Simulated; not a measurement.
# Barriers and T(E) in SiC/AlN/HfN

Is SiC/AlN/HfN a contact for electrons or for holes? The semiconductor is SiC zinc blende(111), undoped, with its far face capped by hydrogen, and the metal is HfN rock salt(111), with AlN wurtzite(0001) between them (whole bilayers). After relaxation the nearest pair at the metal is Hf–Al at 3.00 Å, at a slant. The common net has a side of 3.097 Å, which strains the semiconductor by +0.0 %, the layer between by -1.1 % and the metal by -3.3 %, against typed lattice constants near PBE's. The first steps treat the bulk crystals alone.

Program: an electronic-structure code. Level of theory: PBE DFT, plane waves, PAW files, in the first sound run; inputs show where later runs differ. Results are calculated unless marked as measured.

This is a report of a sequence of runs, with most program output left out.

**1. The structure**

Symmetry: F-43m, No. 216, cubic system. The conventional cell has a = 4.380 Å, b = 4.380 Å, c = 4.380 Å, α = 90.00°, β = 90.00°, γ = 90.00°. Nearest to Si lie 4 C at 1.90 Å. Nearest to C lie 4 Si at 1.90 Å. Farther neighbours are not listed.

**2. Layer spacing of the electrode, electrode SiC zinc blende(111)**

The electrode is held to the junction's net and relaxed along the normal; its spacing is used for the ideal lead layers.

Input file input.yaml:

```yaml
crystal:
  lattice:
    - [3.097, 0.0, 0.0]
    - [-1.5485, 2.6820806755, 0.0]
    - [0.0, 0.0, 7.5866014998]
  atoms:
    - { symbol: Si, position: [0.0, 0.0, 0.0] }
    - { symbol: C, position: [0.0, 0.0, 0.25] }
    - { symbol: Si, position: [0.3333333333, 0.6666666667, 0.3333333333] }
    - { symbol: C, position: [0.3333333333, 0.6666666667, 0.5833333333] }
    - { symbol: Si, position: [0.6666666667, 0.3333333333, 0.6666666667] }
    - { symbol: C, position: [0.6666666667, 0.3333333333, 0.9166666667] }
kpoints:
  mp_grid: { grid: [12, 12, 4] }
scf:
  occupations: { method: fermi_dirac, width: 0.1 }
  max_iter: 150
hamiltonian:
  xc: pbe
relax:
  f_tol: 0.01
  max_steps: 40
  cell: { fix: [a, b, angles] }
```

Command:

```sh
dft run input.yaml --threads 4 --pin off --max-ram 16384MiB --backend cpu --events-out ev --progress --plain --runs-dir out
```

Wall time 6.9 s (4 threads of Arm Neoverse V1, shared host); peak memory 0.42 GiB; 25 s of CPU time.

Little changed from the start: no atom moved by 0.005 Å and no cell edge by 0.1 %.

Numbers from this step:

| Item | Value |
| --- | --- |
| free energy | -2661.4807 eV |
| Fermi energy | 10.07 eV |
| pressure | -0.01165 GPa |

**3. Layer spacing of the electrode, electrode HfN rock salt(111)**

System of this step: HfN. It takes space group R-3m (No. 166, trigonal). Conventional cell: a = 3.097 Å, b = 3.097 Å, c = 8.028 Å, α = 90.00°, β = 90.00°, γ = 120.00°. Nearest to Hf lie 6 N at 2.23 Å. Nearest to N lie 6 Hf at 2.23 Å. Farther neighbours and most contacts between anions are not listed.

input.yaml, the sections that differ from step 2:

```yaml
crystal:
  lattice:
    - [3.097, 0.0, 0.0]
    - [-1.5485, 2.6820806755, 0.0]
    - [0.0, 0.0, 8.0282744557]
  atoms:
    - { symbol: Hf, position: [0.0, 0.0, 0.0] }
    - { symbol: "N", position: [0.3333333333, 0.6666666667, 0.1666666667] }
    - { symbol: Hf, position: [0.6666666667, 0.3333333333, 0.3333333333] }
    - { symbol: "N", position: [0.0, 0.0, 0.5] }
    - { symbol: Hf, position: [0.3333333333, 0.6666666667, 0.6666666667] }
    - { symbol: "N", position: [0.6666666667, 0.3333333333, 0.8333333333] }
# kpoints, scf, hamiltonian, relax: as in step 2
```

Run time: 23 s. Hardware: 4 threads; peak memory 0.55 GiB.

This run has no spin polarisation although its electron count is odd.

The steps of the relaxation:

```tsv
step	energy less that of the first step (eV)	largest force component (eV/Å)	pressure (GPa)	volume (Å³)
1	0.0000	0.0000	16.84	66.69
2	-0.0075	0.0000	9.55	68.25
3	-0.0177	0.0000	12.20	67.66
4	-0.0177	0.0000	12.27	67.64
5*	-0.0215	0.0000	12.33	67.64
6	-0.0214	0.0000	12.25	67.66
7*	-0.0215	0.0000	12.25	67.66
```

Relaxation steps marked * repeat the geometry before them on a plane-wave basis chosen anew for their cell, so energy and pressure can jump there.

The run keeps the 36 symmetry operations that it works with, so distortions that break them were not tested.

```tsv
conventional cell, symmetrised	before	after	change
a (Å)	3.097	3.097	-0.0 %
b (Å)	3.097	3.097	-0.0 %
c (Å)	8.028	8.145	+1.5 %
volume (Å³/atom)	11.11	11.28	+1.5 %
```

Final coordinates:

```cif
data_structure
_symmetry_space_group_name_H-M 'P 1'
_symmetry_Int_Tables_number 1
_cell_length_a 3.0970
_cell_length_b 3.0970
_cell_length_c 8.1455
_cell_angle_alpha 90.000
_cell_angle_beta 90.000
_cell_angle_gamma 120.000
_cell_volume 67.66
loop_
_atom_site_label
_atom_site_type_symbol
_atom_site_fract_x
_atom_site_fract_y
_atom_site_fract_z
_atom_site_occupancy
Hf1 Hf 0.00000 0.00000 0.00000 1
N2 N 0.33333 0.66667 0.16667 1
Hf3 Hf 0.66667 0.33333 0.33333 1
N4 N 0.00000 0.00000 0.50000 1
Hf5 Hf 0.33333 0.66667 0.66667 1
N6 N 0.66667 0.33333 0.83333 1
```

This step gave:

```
free energy  : -48325.8138 eV
Fermi energy : 24.37 eV
pressure     : 12.25 GPa
```

**4. Relaxing the interfaces**

System of this step: SiC/AlN/HfN. The cell holds 20 atoms: 3 C, 3 Si, 6 N, 4 Al, 3 Hf and 1 H. Cell: a = 3.097 Å, b = 3.097 Å, c = 39.516 Å, α = 90.0°, β = 90.0°, γ = 120.0°. Vacuum lies along c.

The bonds at the contact set its dipole, and with it the barrier heights, so the interface is relaxed first in a short slab. The dipole correction removes the field between the unlike outer faces.

Input file input.yaml:

```yaml
crystal:
  lattice:
    - [3.097, 0.0, 0.0]
    - [-1.5485, 2.6820806755, 0.0]
    - [0.0, 0.0, 39.5157944188]
  atoms:
    - { symbol: C, position: [0.0, 0.0, 0.2024506939] }
    - { symbol: Si, position: [0.33333333, 0.66666667, 0.2184497849] }
    - { symbol: C, position: [0.33333333, 0.66666667, 0.266447058] }
    - { symbol: Si, position: [0.66666667, 0.33333333, 0.282446149] }
    - { symbol: C, position: [0.66666667, 0.33333333, 0.3304434221] }
    - { symbol: Si, position: [0.0, 0.0, 0.3464425131] }
    - { symbol: "N", position: [0.0, 0.0, 0.3937653628] }
    - { symbol: Al, position: [0.33333333, 0.66666667, 0.4088664569] }
    - { symbol: "N", position: [0.33333333, 0.66666667, 0.4577530497] }
    - { symbol: Al, position: [0.0, 0.0, 0.4728541438] }
    - { symbol: "N", position: [0.0, 0.0, 0.5217407366] }
    - { symbol: Al, position: [0.33333333, 0.66666667, 0.5368418307] }
    - { symbol: "N", position: [0.33333333, 0.66666667, 0.5857284235] }
    - { symbol: Al, position: [0.0, 0.0, 0.6008295176] }
    - { symbol: Hf, position: [0.33333333, 0.66666667, 0.6621051616] }
    - { symbol: "N", position: [0.66666667, 0.33333333, 0.6959661977] }
    - { symbol: Hf, position: [0.0, 0.0, 0.7298272338] }
    - { symbol: "N", position: [0.33333333, 0.66666667, 0.76368827] }
    - { symbol: Hf, position: [0.66666667, 0.33333333, 0.7975493061] }
    - { symbol: H, position: [0.0, 0.0, 0.1746137235] }
kpoints:
  mp_grid: { grid: [8, 8, 1] }
scf:
  occupations: { method: fermi_dirac, width: 0.1 }
  max_iter: 150
hamiltonian:
  xc: pbe
efield:
  axis: 3
  dipole_correction: true
relax:
  f_tol: 0.04
  max_steps: 60
output:
  forces: true
```

The job ended after 78 s (4 threads; peak memory 1.1 GiB; 5 min of CPU time).

Step by step:

```tsv
step	energy less that of the first step (eV)	largest force component (eV/Å)
1	0.0000	1.1436
2	-0.1335	0.7019
3	-0.1919	0.4701
4	-0.2023	0.3178
5	-0.2043	0.1264
6	-0.2048	0.0202
7	-0.2048	0.0201
```

The run keeps the 6 symmetry operations that it works with, so distortions that break them were not tested.

The atoms that moved most (Å):

```tsv
atom	dx	dy	dz	length
N7	0.000	0.000	-0.096	0.096
N9	0.000	0.000	-0.084	0.084
N11	0.000	0.000	-0.069	0.069
Hf19	0.000	0.000	0.067	0.067
N16	0.000	0.000	0.066	0.066
Hf17	0.000	0.000	0.059	0.059
N13	0.000	0.000	-0.057	0.057
Si6	0.000	0.000	-0.043	0.043
```

This step gave:

| Property | Result |
| --- | --- |
| free energy | -54311.3815 eV |
| Fermi energy | 8.474 eV |

The largest force component on a free atom ends at 0.020 eV/Å. At one or more of this run's solves the program warned of density in the dipole ramp over its bound, where dipole, forces and levels can be off.

**5. T(E) from the semiconductor into the metal, atomic planes in the barrier 4, gap between the electrodes 7.46 Å**

This step: PBE DFT, plane waves, PAW files; ballistic transmission by layer matching between semi-infinite leads.

System of this step: SiC/AlN/HfN. The cell holds 32 atoms: 7 C, 7 Si, 8 N, 2 Al, 7 Hf and 1 H. Cell: a = 3.097 Å, b = 3.097 Å, c = 54.614 Å, α = 90.0°, β = 90.0°, γ = 120.0°. Regions: left electrode, 14 atoms (7 C and 7 Si); barrier, 4 atoms (2 N and 2 Al); right electrode, 13 atoms (7 Hf and 6 N). Vacuum lies along c.

The semiconductor is one lead and the metal the other. The lead's open channels mark its band edges against the Fermi level.

Input file input.yaml:

```yaml
crystal:
  lattice:
    - [3.097, 0.0, 0.0]
    - [-1.5485, 2.6820806755, 0.0]
    - [0.0, 0.0, 54.6141895754]
  atoms:
    - { symbol: C, position: [0.66666667, 0.33333333, 0.1483131044] }
    - { symbol: Si, position: [0.0, 0.0, 0.1598871905] }
    - { symbol: C, position: [0.0, 0.0, 0.1946137536] }
    - { symbol: Si, position: [0.33333333, 0.66666667, 0.2061878397] }
    - { symbol: C, position: [0.33333333, 0.66666667, 0.2409144027] }
    - { symbol: Si, position: [0.66666667, 0.33333333, 0.2524884889] }
    - { symbol: C, position: [0.66666667, 0.33333333, 0.2872150519] }
    - { symbol: Si, position: [0.0, 0.0, 0.298789138] }
    - { symbol: C, position: [0.0, 0.0, 0.333515701] }
    - { symbol: Si, position: [0.33333333, 0.66666667, 0.3450897872] }
    - { symbol: C, position: [0.33333333, 0.66666667, 0.3798163502] }
    - { symbol: Si, position: [0.66666667, 0.33333333, 0.3913904364] }
    - { symbol: C, position: [0.66666667, 0.33333333, 0.4264298143] }
    - { symbol: Si, position: [0.0, 0.0, 0.4370766167] }
    - { symbol: "N", position: [0.0, 0.0, 0.4703587848] }
    - { symbol: Al, position: [0.33333333, 0.66666667, 0.4826067839] }
    - { symbol: "N", position: [0.33333333, 0.66666667, 0.5168658734] }
    - { symbol: Al, position: [0.0, 0.0, 0.5295757759] }
    - { symbol: Hf, position: [0.33333333, 0.66666667, 0.5736799209] }
    - { symbol: "N", position: [0.66666667, 0.33333333, 0.5988841669] }
    - { symbol: Hf, position: [0.0, 0.0, 0.6232520732] }
    - { symbol: "N", position: [0.33333333, 0.66666667, 0.6481096841] }
    - { symbol: Hf, position: [0.66666667, 0.33333333, 0.6729672949] }
    - { symbol: "N", position: [0.0, 0.0, 0.6978249057] }
    - { symbol: Hf, position: [0.33333333, 0.66666667, 0.7226825165] }
    - { symbol: "N", position: [0.66666667, 0.33333333, 0.7475401273] }
    - { symbol: Hf, position: [0.0, 0.0, 0.7723977381] }
    - { symbol: "N", position: [0.33333333, 0.66666667, 0.7972553489] }
    - { symbol: Hf, position: [0.66666667, 0.33333333, 0.8221129598] }
    - { symbol: "N", position: [0.0, 0.0, 0.8469705706] }
    - { symbol: Hf, position: [0.33333333, 0.66666667, 0.8718281814] }
    - { symbol: H, position: [0.66666667, 0.33333333, 0.1281718186] }
kpoints:
  mp_grid: { grid: [12, 12, 1] }
scf:
  occupations: { method: fermi_dirac, width: 0.1 }
  max_iter: 150
hamiltonian:
  xc: pbe
efield:
  axis: 3
  dipole_correction: true
output:
  transmission:
    kmesh: [18, 18]
    e_range: [-2.5, 2.5]
    de: 0.05
    leads: [[5, 7], [24, 26]]
  dos: { projected: true, e_range: [-6, 5], de: 0.05 }
  write_potential: true
  write_density: true
  volumetric_format: npy
  elf: true
```

Elapsed: 3.5 min, on 4 threads; peak memory 2.9 GiB; 14 min of CPU time.

Numbers from this step:

```
free energy                                         : -120446.0135 eV
Fermi energy                                        : 11.96 eV
level to which the leads are filled                 : 0 eV from the Fermi level
transmission at the Fermi level (a spin, zone mean) : 1.14e-4
channels of the lower lead                          : 0.02778
channels of the upper lead                          : 1.185
potential step in the lower lead                    : 127.5 meV
potential step in the upper lead                    : 28.8 meV
```

One spin. Table of transmission, zone mean by energy, zero at the Fermi level:

```tsv
energy (eV)	transmission, zone mean
-2.400	0.00137
-2.200	8.6e-4
-2.000	2.0e-4
-1.800	0
-1.600	0
-1.400	0
-1.200	0
-1.000	0
-0.800	0
-0.600	0
-0.400	0
-0.200	0
0.000	1.1e-4
0.200	3.9e-4
0.400	0.00140
0.600	0.00354
0.800	0.00920
1.000	0.0263
1.200	0.0556
1.400	0.0657
1.600	0.0802
1.800	0.0855
2.000	0.0912
2.200	0.0940
2.400	0.186
```

One spin. The open channels, zone mean by energy, zero at the Fermi level:

```tsv
energy (eV)	lower lead	upper lead
-2.50	0.972	0.287
-2.35	0.75	0.324
-2.25	0.620	0.324
-2.10	0.472	0.417
-1.95	0.380	0.417
-1.80	0.287	0.528
-1.70	0.157	0.565
-1.55	0.00926	0.620
-1.40	0	0.694
-1.30	0	0.694
-1.15	0	0.735
-1.00	0	0.864
-0.90	0	0.957
-0.75	0	0.994
-0.60	0	1.07
-0.45	0	1.07
-0.35	0	1.07
-0.20	0	1.09
-0.05	0.00926	1.16
0.00	0.0278	1.19
0.05	0.0278	1.22
0.20	0.0648	1.35
0.35	0.120	1.48
0.45	0.139	1.48
0.60	0.176	1.5
0.75	0.176	1.56
0.90	0.231	1.63
1.00	0.306	1.59
1.15	0.306	1.61
1.30	0.343	1.52
1.40	0.361	1.63
1.55	0.472	1.63
1.70	0.528	1.70
1.80	0.565	1.69
1.95	0.602	1.63
2.10	0.639	1.69
2.25	0.75	1.95
2.35	0.806	1.92
2.50	0.898	2.21
```

Transmission over k1 and k2. At 0.0000 eV from the Fermi level.

Ten even steps from '_' (0.00 × 1e-3) to '@' (4.54 × 1e-3):
```
__@@______________@@________________
____________________________________
____________________________________
____________________________________
____________________________________
____________________________________
____________________________________
____________________________________
##@@______________________________@@
____________________________________
____________________________________
____________________________________
____________________________________
____________________________________
____________________________________
____________________________________
__________________@@______________@@
##________________##________________
```
Columns: k1 (b1) from -0.5 to 0.444; rows upwards: k2 (b2) from -0.5 to 0.444.

Projected DOS an atom over height of the atomic layer and energy from the Fermi level. Layers: H C Si C Si C Si C Si C Si C Si C Si N Al N Al Hf N Hf N Hf N Hf N Hf N Hf N Hf; projections on atoms miss part of the total, and the computed bands can run out at the top of the range; a column is the mean of 2 neighbouring layers, the last of those left over.

Ten even steps from '_' (0.00 states/eV) to '@' (1.33 states/eV), each cell a mean:
```
__............____--++++++==++::
................__--++********++
..::::::::::::::::++++==++==++**
..::::::::::::::::**++====++====
__..........::::::====++++++++**
__................--==--::----++
__________........----::::------
__________________==::--::::----
__________________::::::::::::--
__________________::::..::::..**
__________________::..::..::..++
__________________::..........==
__________________--......__..::
..________________++..__....::--
..::::::::..____..==..__________
::--------::..____..____________
::====--====::__::______________
::==--==--====..==____........__
::==--==----==----..------------
::--==--==--==++==::++========++
::::--::::----++++::@@@@@@@@@@@@
::::::::------++--::%%@@@@@@@@**
```
Columns: height of the atomic layer (Å) from 7.55 to 46.9 (not evenly spaced); rows upwards: energy from the Fermi level (eV) from -6 to 5.

ELF in the ca plane at fractional y = 0.667, with atoms of Si and C and Al and N and Hf within 0.2 Å of it. It is the smooth field of the valence electrons, not physical close to the nuclei.

Ten even steps from '0' (0.02) to '9' (0.91), each cell a mean:
```
35799842468741012322366421136641332121123214
45899842468741012221477521136641332111123215
23578632367731357764343122213531111355212114
10133311234202688986211268731221114788731112
00000000010003885476200588971112237845863221
00000000000003884377200698972112237834863221
00123210133102788886210378841221114888731112
12577621367631367874343123213431111466311114
```
Columns run along c (16.0 Å, from fractional 0.41 to 0.70 of the cell), rows up along a (3.1 Å). Atoms in or near the plane, at fractional coordinates: Al at (0.48, 0.33), N at (0.52, 0.33), Hf at (0.57, 0.33), N at (0.65, 0.33).

Valence density in the ca plane at fractional y = 0.667, with atoms of Si and C and Al and N and Hf within 0.2 Å of it. It is the smooth field of the valence electrons, not physical close to the nuclei.

Ten steps, logarithmic in the rise over the least value, from '0' (0 e/Å³) to '9' (27 e/Å³), each cell a mean:
```
01222211112100000000000011111222332111123322
11222211112100000000000001111222332100123322
00112100111100011111000122211111221111112211
00001000001000123431000257631100111333211100
00000000000001245542001589962000012455421000
00000000000001245542001589962000012455421000
00000000001000124431000367741100012344211000
00111100011100012211000123311111121122111111
```
Columns run along c (16.0 Å, from fractional 0.41 to 0.70 of the cell), rows up along a (3.1 Å). Atoms in or near the plane, at fractional coordinates: Al at (0.48, 0.33), N at (0.52, 0.33), Hf at (0.57, 0.33), N at (0.65, 0.33).

Electrostatic potential energy in the ca plane at fractional y = 0.667, with atoms of Si and C and Al and N and Hf within 0.2 Å of it. With pseudopotentials it is smooth inside the atoms' cores, unlike the true potential.

Values in eV, 5 rows by 16 columns, each cell a mean:
```
 10   2   6  10  10  12   4   6  12   9  10  -1  -3   8  -5   2
 11   6   8   9   4  11   7   8   7  -1   9   3   2   8   0   5
 13  12  11   1  -3  -2 -13  11  -8 -26   3  10   5 -18   8  10
 13  12  11   0   0  -8 -21  11 -12 -27   0  10   3 -27   8  11
 12   8   9   6  -1   9   4  10   2 -12   7   6   5   4   4   7
```
Columns run along c (16.0 Å, from fractional 0.41 to 0.70 of the cell; values clipped at the 3rd and 97th percentile), rows up along a (3.1 Å). Atoms in or near the plane, at fractional coordinates: Al at (0.48, 0.33), N at (0.52, 0.33), Hf at (0.57, 0.33), N at (0.65, 0.33).

The semiconductor's channels close between -1.55 and -0.15 eV. In the worse lead the potential repeats within 128 meV, which the program flags as too much for a lead, so a field runs through the lead, as a polar stacking gives, or the lead is short. At one or more of this run's solves the program warned of density in the dipole ramp over its bound, where dipole, forces and levels can be off.

(Part 1 of 3 ends here.)

[Logs are printed without paths, hosts, clocks, repeated set-up lines and the standing remarks that a program may print on its own settings, such as how far it seeks lower states.]

[Hosts, paths, dates, database ids (printed as entryN), source tags and the programs' standing remarks are cut or masked in the printed files.]
